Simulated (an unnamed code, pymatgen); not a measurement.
## NbRhC₂: diffraction from a script

Aim: the powder lines of NbRhC2, from the structure by a short script. A made-up structure: cell and coordinates come from a PBEsol relaxation of a made-up starting structure.

Library: pymatgen 2026.9.24; kinematic powder neutron diffraction, constant wavelength, bound coherent scattering lengths of natural elements, Lorentz factor 1/(sin² θ cos θ), nuclear scattering alone.

## Run 1: neutrons of λ = 1.5402 Å

File sample.cif:

```cif
data_sample
_cell_length_a 3.22515
_cell_length_b 3.22515
_cell_length_c 13.67262
_cell_angle_alpha 90.0000
_cell_angle_beta 90.0000
_cell_angle_gamma 120.0000
_space_group_name_H-M_alt 'R-3m'
_space_group_IT_number 166
loop_
_space_group_symop_operation_xyz
  'x,y,z'
  '-x,-y,-z'
  '-y,x-y,z'
  'y,-x+y,-z'
  '-x+y,-x,z'
  'x-y,x,-z'
  'y,x,-z'
  '-y,-x,z'
  'x-y,-y,-z'
  '-x+y,y,z'
  '-x,-x+y,-z'
  'x,x-y,z'
  'x+333333/1000000,y+666667/1000000,z+666667/1000000'
  '-x+333333/1000000,-y+666667/1000000,-z+666667/1000000'
  '-y+333333/1000000,x-y+666667/1000000,z+666667/1000000'
  'y+333333/1000000,-x+y+666667/1000000,-z+666667/1000000'
  '-x+y+333333/1000000,-x+666667/1000000,z+666667/1000000'
  'x-y+333333/1000000,x+666667/1000000,-z+666667/1000000'
  'y+333333/1000000,x+666667/1000000,-z+666667/1000000'
  '-y+333333/1000000,-x+666667/1000000,z+666667/1000000'
  'x-y+333333/1000000,-y+666667/1000000,-z+666667/1000000'
  '-x+y+333333/1000000,y+666667/1000000,z+666667/1000000'
  '-x+333333/1000000,-x+y+666667/1000000,-z+666667/1000000'
  'x+333333/1000000,x-y+666667/1000000,z+666667/1000000'
  'x+666667/1000000,y+333333/1000000,z+333333/1000000'
  '-x+666667/1000000,-y+333333/1000000,-z+333333/1000000'
  '-y+666667/1000000,x-y+333333/1000000,z+333333/1000000'
  'y+666667/1000000,-x+y+333333/1000000,-z+333333/1000000'
  '-x+y+666667/1000000,-x+333333/1000000,z+333333/1000000'
  'x-y+666667/1000000,x+333333/1000000,-z+333333/1000000'
  'y+666667/1000000,x+333333/1000000,-z+333333/1000000'
  '-y+666667/1000000,-x+333333/1000000,z+333333/1000000'
  'x-y+666667/1000000,-y+333333/1000000,-z+333333/1000000'
  '-x+y+666667/1000000,y+333333/1000000,z+333333/1000000'
  '-x+666667/1000000,-x+y+333333/1000000,-z+333333/1000000'
  'x+666667/1000000,x-y+333333/1000000,z+333333/1000000'
loop_
_atom_site_label
_atom_site_type_symbol
_atom_site_fract_x
_atom_site_fract_y
_atom_site_fract_z
_atom_site_occupancy
  Rh1 Rh 0.666667 0.333333 0.833333 1
  Nb1 Nb 0.000000 0.000000 0.000000 1
  C1 C 0.333333 0.666667 0.91226 1
```

run.py:

```python
from pymatgen.analysis.diffraction.neutron import NDCalculator
from pymatgen.core import Structure

s = Structure.from_file("sample.cif")
print(s.composition.formula, "|", len(s), "sites | density %.3f g/cm^3" % s.density)
calc = NDCalculator(wavelength=1.5402)
pat = calc.get_pattern(s, two_theta_range=(0, 90))
rows = sorted(zip(pat.y, pat.x, pat.d_hkls, pat.hkls), key=lambda r: -r[0])[:25]
print("the strongest lines\n     I   2theta       d  hkl")
for i, tt, d, hkls in rows:
    print("%6.1f %8.3f %7.4f  " % (i, tt, d) + " ".join("(" + " ".join(map(str, h["hkl"])) + ")x%d" % h["multiplicity"] for h in hkls))
```

```console
$ python run.py
```

```text
Nb3 Rh3 C6 | 12 sites | density 8.892 g/cm^3
the strongest lines
     I   2theta       d  hkl
 100.0   41.717  2.1628  (1 0 -1 4)x12
  59.5   57.052  1.6126  (2 -1 -1 0)x6
  49.1   63.776  1.4578  (1 0 -1 8)x12
  41.6   73.123  1.2928  (2 0 -2 4)x12
  11.2   85.047  1.1394  (0 0 0 12)x2
   2.0   88.284  1.1058  (2 -1 -1 9)x12
   1.1   46.422  1.9540  (1 0 -1 5)x12
   0.5   32.689  2.7365  (1 0 -1 1)x12
   0.5   76.514  1.2437  (2 0 -2 5)x12
   0.5   60.918  1.5192  (0 0 0 9)x2
   0.4   85.398  1.1356  (1 0 -1 11)x12
   0.2   57.516  1.6007  (1 0 -1 7)x12
   0.2   67.326  1.3893  (2 0 -2 1)x12
   0.1   85.358  1.1360  (2 0 -2 7)x12
   0.0   34.656  2.5856  (1 0 -1 2)x12
   0.0   68.503  1.3683  (2 0 -2 2)x12
   0.0   71.611  1.3163  (2 -1 -1 6)x12
   0.0   39.504  2.2788  (0 0 0 6)x2
   0.0   77.674  1.2280  (1 0 -1 10)x12
   0.0   19.456  4.5575  (0 0 0 3)x2
```

It took 0.96 s on 4 threads of Intel(R) Xeon(R) 6975P-C (Granite Rapids) (shared host), peak memory 0.16 GiB.

20 lines are printed; the strongest is 104 at 41.72° (d = 2.163 Å).

**Reading.** The cell of run 1 is trigonal, R-3m. All indices obey -h+k+l=3n, so the lattice is rhombohedrally centred (R). The space group sets no further condition on zones or rows. Absences alone leave R3, R-3, R32, R3m and R-3m; intensities must choose among them. pymatgen writes hexagonal indices with four numbers and prints one member of each family of equal d, which need not be the member that the centring allows; its multiplicities count absent members too.

[Logs are printed without paths, hosts, clocks, repeated set-up lines and the standing remarks that a program may print on its own settings, such as how far it seeks lower states.]

[A formula made up here can match a known compound.]
